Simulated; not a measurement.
### GaCuW in the AlB2 type: Migdal–Eliashberg transition temperature

It takes space group P-6m2 (No. 187, hexagonal). The conventional cell has a = 4.230 Å, b = 4.230 Å, c = 2.760 Å, α = 90.00°, β = 90.00°, γ = 120.00°. Nearest to W lie 2 W at 2.76 Å and 6 Ga at 2.81 Å and 6 Cu at 2.81 Å. Nearest to Ga lie 3 Cu at 2.44 Å and 2 Ga at 2.76 Å and 6 W at 2.81 Å. Nearest to Cu lie 3 Ga at 2.44 Å and 2 Cu at 2.76 Å and 6 W at 2.81 Å. Farther neighbours are not listed.

```
method                                 : DFT PBE, scalar-relativistic, plane waves, PAW; PAW set soft_1
program                                : unnamed code
settings of one run                    : cutoff 420 eV, 9×9×9 k-mesh, Methfessel-Paxton occupations, smearing width 0.2 eV, 12×12×16 scattering mesh, 3×3×3 q-mesh, PAW set soft 1
cost                                   : 9 runs, 32 min in all on 4 threads of Arm Neoverse V2, shared host (the runs of this entry)
notes                                  : The structure was built from a prototype and need not be the compound’s stable phase. The program’s warnings: phonon interpolation lacks quadrupole term. No spin–orbit coupling, which matters for W. The structure is a hand-built model. By the run’s own test λ is not converged in the fine mesh: it moves by 8 % between the two finest, and by up to 22 % in the other runs. The run’s transport test calls it not converged in the mesh; ρ(300 K) moves by 9 % in the component that moves most. The compound is a prototype filled by a generator; whether it can be made, and whether it orders so, was not tested. [rest of the remark cut]
meshes                                 : q 3×3×3, k 9×9×9, scattering 12×12×16
coupling constant λ                    : 0.414
log mean phonon energy ħω_log          : 13.7 meV
Allen–Dynes Tc at μ* = 0.1             : 0.822 K
Allen–Dynes Tc at μ* = 0.13            : 0.381 K
anisotropic Eliashberg Tc at μ* = 0.1  : 0.918 K
anisotropic Eliashberg Tc at μ* = 0.13 : 0.468 K
```

In the last run (PBE, q 3×3×3, k 9×9×9, scattering 12×12×16), with λ = 0.41 and ħω_log = 13.7 meV, Tc at μ* = 0.13 is 0.38 K by McMillan's formula, 0.38 K by Allen and Dynes's and 0.47 K by the anisotropic Eliashberg equations. Raising μ* from 0.10 to 0.16 lowers the Allen–Dynes value from 0.82 to 0.14 K.

[Logs are printed without paths, hosts, clocks, repeated set-up lines and the standing remarks that a program may print on its own settings, such as how far it seeks lower states.]

[Hosts, paths, dates, database ids (printed as entryN), source tags and the programs' standing remarks are cut or masked in the printed files.]
